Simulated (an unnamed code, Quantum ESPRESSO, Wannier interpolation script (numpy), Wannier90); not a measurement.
# 2H MnSeTe monolayer: anomalous Hall and Nernst conductivities from Wannier functions, part 2 of 3

Aim: the intrinsic anomalous Hall and Nernst conductivities of 2H MnSeTe monolayer, and how far they are converged.

Quantum ESPRESSO and Wannier90; PBE, plane waves, spinors with spin–orbit coupling; Wannier interpolation.

So far. Step 4 (SCF on spinors): The run ends ferromagnetic, in the typed pattern.

## (8) Wannier90

Level of this step: PBE plane-wave DFT on spinors with spin-orbit coupling, PseudoDojo norm-conserving fully relativistic potentials; Wannier functions (Wannier90).

The subspace is chosen for smoothness across the zone with the frozen states kept; with no localisation steps the functions are the projections of the trial orbitals on that subspace.

The input, w.win:

```
num_wann = 28
num_bands = 94
exclude_bands = 1-28
dis_win_max = 20.93
dis_froz_max = 4.57
dis_num_iter = 100
dis_conv_tol = 1e-7
dis_mix_ratio = 0.8
num_iter = 0
conv_tol = 1e-6
conv_window = 4
num_print_cycles = 50
guiding_centres = true
spinors = true
spn_formatted = true
write_u_matrices = true
begin projections
f=-0.000000,-0.000000,0.507272:s;d
f=0.333333,0.666667,0.592003:s;p
f=0.333333,0.666667,0.400725:s;p
end projections
begin unit_cell_cart
ang
 3.50031242 -0.00000000 0.00000000
 -1.75015621 3.03135948 0.00000000
 0.00000000 0.00000000 16.47000000
end unit_cell_cart
begin atoms_frac
Mn -0.00000000 -0.00000000 0.50727205
Se 0.33333333 0.66666667 0.59200292
Te 0.33333333 0.66666667 0.40072502
end atoms_frac
mp_grid = 5 5 1
begin kpoints
 0.0000000000 0.0000000000 0.0000000000
 0.0000000000 0.2000000000 0.0000000000
 0.0000000000 0.4000000000 0.0000000000
 ... (the rest of the uniform mesh)
end kpoints
```

The run is started by

```
$ OMP_NUM_THREADS=1 mpirun -n 4 wannier90.x w > wannier90.out
```

The program printed:

```text
[excerpt: banners, tables of k-points and intermediate centres left out]
                                    SYSTEM
                                    ------
                              Lattice Vectors (Ang)
                    a_1     3.500312  -0.000000   0.000000
                    a_2    -1.750156   3.031359   0.000000
                    a_3     0.000000   0.000000  16.470000
                   Unit Cell Volume:     174.75832  (Ang^3)
                        Reciprocal-Space Vectors (Ang^-1)
                    b_1     1.795036   1.036364  -0.000000
                    b_2     0.000000   2.072729  -0.000000
                    b_3    -0.000000  -0.000000   0.381493
 *----------------------------------------------------------------------------*
 |   Site       Fractional Coordinate          Cartesian Coordinate (Ang)     |
 +----------------------------------------------------------------------------+
 | mn   1   0.00000   0.00000   0.50727   |    0.00000   0.00000   8.35477    |
 | se   1   0.33333   0.66667   0.59200   |   -0.00000   2.02091   9.75029    |
 | te   1   0.33333   0.66667   0.40073   |   -0.00000   2.02091   6.59994    |
 *----------------------------------------------------------------------------*
                                ------------
[... cut ...]
  WF centre and spread   10  (  0.000000, -0.054865,  8.352783 )     1.01298346
  WF centre and spread   11  ( -0.000000,  0.027371,  8.353963 )     0.68743782
  WF centre and spread   12  (  0.000000,  0.054919,  8.352783 )     1.01299094
  WF centre and spread   13  ( -0.000017,  2.020916,  9.719114 )     1.28014413
  WF centre and spread   14  ( -0.000017,  2.020916,  9.717509 )     1.30134739
  WF centre and spread   15  ( -0.000000,  2.020906,  9.702472 )     2.13877235
  WF centre and spread   16  ( -0.000000,  2.020906,  9.734761 )     2.13653218
  WF centre and spread   17  (  0.000017,  2.095685,  9.592223 )     2.17517595
  WF centre and spread   18  (  0.000017,  2.087958,  9.624923 )     2.12554668
  WF centre and spread   19  ( -0.000000,  1.942564,  9.592224 )     2.17534464
  WF centre and spread   20  ( -0.000000,  1.950770,  9.624924 )     2.12568228
  WF centre and spread   21  ( -0.000016,  2.020916,  6.615106 )     1.40343603
  WF centre and spread   22  ( -0.000016,  2.020916,  6.614582 )     1.40286029
  WF centre and spread   23  ( -0.000001,  2.020907,  6.579672 )     2.40421919
  WF centre and spread   24  ( -0.000001,  2.020907,  6.556878 )     2.34923430
  WF centre and spread   25  (  0.000013,  1.940848,  6.584396 )     2.15238513
  WF centre and spread   26  (  0.000013,  1.944911,  6.549205 )     2.12625844
  WF centre and spread   27  ( -0.000001,  2.104627,  6.584400 )     2.15267020
  WF centre and spread   28  ( -0.000001,  2.100239,  6.549212 )     2.12647708
  Sum of centres and spreads ( -0.000034, 32.335081,228.177869 )    44.19690548
         Spreads (Ang^2)       Omega I      =    30.091423136
        ================       Omega D      =     0.069121481
                               Omega OD     =    14.036360800
    Final Spread (Ang^2)       Omega Total  =    44.196905417
 Writing checkpoint file w.chk... done
 *---------------------------------------------------------------------------*
 |                               PLOTTING                                    |
 *---------------------------------------------------------------------------*
 *===========================================================================*
 *===========================================================================*
 All done: wannier90 exiting
```

Hardware: 4 MPI ranks of Intel Xeon 6975P-C (Granite Rapids), shared host.

Wannier90's subspace iteration was stopped at its cap, which is common practice; the check of the interpolation is the first test of the model.

Read from the output:

```
gauge-invariant spread : 30.09 Å²
diagonal spread        : 0.06912 Å²
off-diagonal spread    : 14.04 Å²
total spread           : 44.20 Å²
```

## (9) Check of the interpolation

Before any sum the model is held against the path.

The input, w.win:

```
(the same file with)
geninterp = true
```

The run is started by

```
$ OMP_NUM_THREADS=1 postw90.x w > geninterp.out
```

The program printed:

```text
[excerpt: banners, tables of k-points and intermediate centres left out]
                                    SYSTEM
                                    ------
                              Lattice Vectors (Ang)
                    a_1     3.500312  -0.000000   0.000000
                    a_2    -1.750156   3.031359   0.000000
                    a_3     0.000000   0.000000  16.470000
                   Unit Cell Volume:     174.75832  (Ang^3)
                        Reciprocal-Space Vectors (Ang^-1)
                    b_1     1.795036   1.036364  -0.000000
                    b_2     0.000000   2.072729  -0.000000
                    b_3    -0.000000  -0.000000   0.381493
 *----------------------------------------------------------------------------*
 |   Site       Fractional Coordinate          Cartesian Coordinate (Ang)     |
 +----------------------------------------------------------------------------+
 | mn   1   0.00000   0.00000   0.50727   |    0.00000   0.00000   8.35477    |
 | se   1   0.33333   0.66667   0.59200   |   -0.00000   2.02091   9.75029    |
 | te   1   0.33333   0.66667   0.40073   |   -0.00000   2.02091   6.59994    |
 *----------------------------------------------------------------------------*
 *-------------------------------- POSTW90 -----------------------------------*
 |  Number of Wannier Functions               :                28             |
 |  Number of electrons per state             :                 1             |
 |  Scissor shift applied to conduction bands :             0.000             |
 |  Number of valence bands                   :       not defined             |
 |  Fermi energy (eV)                         :             0.000             |
 |  Output verbosity (1=low, 5=high)          :                 1             |
[... cut ...]
 *----------------------------------------------------------------------------*
 *----------------------------------------------------------------------------*
 *------------------------Generic Band Interpolation--------------------------*
 |  Compute Properties at given k-points      :                 T             |
 |  Calculate band gradients                  :                 F             |
 |  Write data into a single file             :                 T             |
 *----------------------------------------------------------------------------*
 *---------------------------------- K-MESH ----------------------------------*
 +----------------------------------------------------------------------------+
 |                    Distance to Nearest-Neighbour Shells                    |
 |                    ------------------------------------                    |
 |          Shell             Distance (Ang^-1)          Multiplicity         |
 |          -----             -----------------          ------------         |
 +----------------------------------------------------------------------------+
 | The b-vectors are chosen automatically                                     |
 | The following shells are used:                       1,  2                 |
 +----------------------------------------------------------------------------+
 |                        Shell   # Nearest-Neighbours                        |
 |                        -----   --------------------                        |
 |                          1               2                                 |
 |                          2               6                                 |
 +----------------------------------------------------------------------------+
 | Completeness relation is fully satisfied [Eq. (B1), PRB 56, 12847 (1997)]  |
 +----------------------------------------------------------------------------+
 |                  b_k Vectors (Ang^-1) and Weights (Ang^2)                  |
 |                  ----------------------------------------                  |
 |            No.         b_k(x)      b_k(y)      b_k(z)        w_b           |
 |            ---        --------------------------------     --------        |
 +----------------------------------------------------------------------------+
 |                           b_k Directions (Ang^-1)                          |
 |                           -----------------------                          |
 |            No.           x           y           z                         |
 |            ---        --------------------------------                     |
 +----------------------------------------------------------------------------+
 Reading restart information from file w.chk :
 written on   at 22:57:38 ... done
 *---------------------------------------------------------------------------*
 |                      Generic Band Interpolation routines                  |
 *---------------------------------------------------------------------------*
 |                                All done.                                  |
 *---------------------------------------------------------------------------*
 *===========================================================================*
 *===========================================================================*
 All done: postw90 exiting
```

Wannier model against the run's bands. The electronic bands at the labelled points (eV, zero at the Fermi level; # counts the bands kept):

| point | #12 | #13 | #14 | #15 | #16 | #17 | #18 | #19 |
| --- | --- | --- | --- | --- | --- | --- | --- | --- |
| Γ | -0.77 | -0.58 | 0.77 | 1.00 | 1.24 | 1.79 | 1.96 | 2.24 |
| halfway | -1.50 | -1.07 | -0.94 | 0.11 | 0.14 | 0.25 | 1.21 | 1.66 |
| M | -1.70 | -1.46 | -1.28 | -0.99 | -0.06 | 1.14 | 1.28 | 1.41 |
| halfway | -2.25 | -2.08 | -1.36 | -1.12 | 0.22 | 0.40 | 1.20 | 1.27 |
| K | -2.36 | -2.27 | -1.36 | -1.03 | -0.23 | 0.37 | 1.04 | 1.41 |
| halfway | -1.50 | -1.30 | -0.99 | -0.58 | 0.12 | 0.22 | 1.09 | 1.23 |
| Γ | -0.77 | -0.58 | 0.77 | 1.00 | 1.24 | 1.79 | 1.96 | 2.24 |

The same for DFT:

| point | #12 | #13 | #14 | #15 | #16 | #17 | #18 | #19 |
| --- | --- | --- | --- | --- | --- | --- | --- | --- |
| Γ | -0.77 | -0.58 | 0.77 | 1.00 | 1.24 | 1.79 | 1.96 | 2.24 |
| M | -1.71 | -1.46 | -1.29 | -1.00 | -0.08 | 1.12 | 1.27 | 1.41 |
| K | -2.36 | -2.27 | -1.36 | -1.00 | -0.20 | 0.36 | 1.05 | 1.39 |
| Γ | -0.77 | -0.58 | 0.77 | 1.00 | 1.24 | 1.79 | 1.96 | 2.24 |

Numbers from this step:

| Quantity | Value |
| --- | --- |
| miss along the path near the Fermi energy, r.m.s. | 0.0149 eV |
| miss along the path near the Fermi energy, largest | 0.0683 eV |

## (10) Hall conductivity by postw90

postw90 sums the same curvature point by point at zero temperature, here on a coarse mesh as a check of size and sign.

The input, w.win:

```
(the same file with)
berry = true
berry_task = ahc
berry_kmesh = 50 50 1
berry_curv_adpt_kmesh = 5
berry_curv_adpt_kmesh_thresh = 50
fermi_energy_min = 0.5651
fermi_energy_max = 2.5651
fermi_energy_step = 0.1
```

The run is started by

```
$ OMP_NUM_THREADS=1 mpirun -n 4 postw90.x w > ahc.out
```

The program printed:

```text
[excerpt: banners, tables of k-points and intermediate centres left out]
                                    SYSTEM
                                    ------
                              Lattice Vectors (Ang)
                    a_1     3.500312  -0.000000   0.000000
                    a_2    -1.750156   3.031359   0.000000
                    a_3     0.000000   0.000000  16.470000
                   Unit Cell Volume:     174.75832  (Ang^3)
                        Reciprocal-Space Vectors (Ang^-1)
                    b_1     1.795036   1.036364  -0.000000
                    b_2     0.000000   2.072729  -0.000000
                    b_3    -0.000000  -0.000000   0.381493
 *----------------------------------------------------------------------------*
 |   Site       Fractional Coordinate          Cartesian Coordinate (Ang)     |
 +----------------------------------------------------------------------------+
 | mn   1   0.00000   0.00000   0.50727   |    0.00000   0.00000   8.35477    |
 | se   1   0.33333   0.66667   0.59200   |   -0.00000   2.02091   9.75029    |
 | te   1   0.33333   0.66667   0.40073   |   -0.00000   2.02091   6.59994    |
 *----------------------------------------------------------------------------*
 *-------------------------------- POSTW90 -----------------------------------*
 |  Number of Wannier Functions               :                28             |
 |  Number of electrons per state             :                 1             |
 |  Scissor shift applied to conduction bands :             0.000             |
 |  Number of valence bands                   :       not defined             |
 |  Fermi energy     :      21 steps from    0.565 to    2.565 eV             |
 |  Output verbosity (1=low, 5=high)          :                 1             |
[... cut ...]
 ==========    -0.0327    -0.0064    23.1573
 Fermi energy (ev):    1.5651
  Points triggering refinement:   29( 1.16%)
 AHC (S/cm)       x          y          z
 ==========     0.2602     0.3064   112.4814
 Fermi energy (ev):    1.6651
  Points triggering refinement:   27( 1.08%)
 AHC (S/cm)       x          y          z
 ==========     0.0486    -0.2179  -102.1370
 Fermi energy (ev):    1.7651
  Points triggering refinement:   64( 2.56%)
 AHC (S/cm)       x          y          z
 ==========    -0.3483     0.0759   235.2819
 Fermi energy (ev):    1.8651
  Points triggering refinement:    0( 0.00%)
 AHC (S/cm)       x          y          z
 ==========    -0.0765     0.0716  -130.9059
 Fermi energy (ev):    1.9651
  Points triggering refinement:    0( 0.00%)
 AHC (S/cm)       x          y          z
 ==========     0.0267    -0.0380  -148.2171
 Fermi energy (ev):    2.0651
  Points triggering refinement:    0( 0.00%)
 AHC (S/cm)       x          y          z
 ==========     0.0427    -0.6435  -125.0590
 Fermi energy (ev):    2.1651
  Points triggering refinement:   14( 0.56%)
 AHC (S/cm)       x          y          z
 ==========     0.0214    -1.6766    16.0603
 Fermi energy (ev):    2.2651
  Points triggering refinement:    8( 0.32%)
 AHC (S/cm)       x          y          z
 ==========     0.0430    -1.3243  -188.4051
 Fermi energy (ev):    2.3651
  Points triggering refinement:    6( 0.24%)
 AHC (S/cm)       x          y          z
 ==========     1.0382    -4.4367  -167.9362
 Fermi energy (ev):    2.4651
  Points triggering refinement:    5( 0.20%)
 AHC (S/cm)       x          y          z
 ==========    -0.4152    -2.7642  -174.9937
 Fermi energy (ev):    2.5651
  Points triggering refinement:    0( 0.00%)
 AHC (S/cm)       x          y          z
 ==========     0.0472    -2.0240  -152.4786
 *===========================================================================*
 *===========================================================================*
 All done: postw90 exiting
```

T = 0 K, mesh [50, 50, 1]. The anomalous Hall conductivity, xy by shift of the Fermi energy, zero at the Fermi energy typed for the model:

| shift of the Fermi energy (eV) | anomalous Hall conductivity, xy (e²/h) |
| --- | --- |
| -1.000 | 0.585 |
| -0.900 | 0.608 |
| -0.800 | 0.406 |
| -0.700 | 0.062 |
| -0.600 | -0.052 |
| -0.500 | -0.043 |
| -0.400 | -0.033 |
| -0.300 | -0.02 |
| -0.200 | -0.008 |
| -0.100 | 0.099 |
| 0.000 | 0.478 |
| 0.100 | -0.434 |
| 0.200 | 1 |
| 0.300 | -0.557 |
| 0.400 | -0.63 |
| 0.500 | -0.532 |
| 0.600 | 0.068 |
| 0.700 | -0.801 |
| 0.800 | -0.714 |
| 0.900 | -0.744 |
| 1.000 | -0.648 |

The scan is centred on the Fermi energy typed for the model. At zero temperature and on this coarse mesh it is a rough check: at zero shift it gives 0.478 against 0.161 from the script's dense sum, whose Fermi energy is moved by +46 meV.

[end of part 2 of 3]

[Logs and program files are shortened in this print: banners, set-up blocks, solver, clock and traceback lines can be left out without a mark of their own.]

[Logs are printed without paths, hosts, clocks, repeated set-up lines and the standing remarks that a program may print on its own settings, such as how far it seeks lower states.]

[Hosts, paths, dates, database ids (printed as entryN), source tags and the programs' standing remarks are cut or masked in the printed files.]

[Where a cell is said to come from a database of computed structures, the database is the Materials Project.]

[Lattice constants of own cells that a recipe calls measured were typed without a cited source.]

[This study's Quantum ESPRESSO runs used version 7.5.]
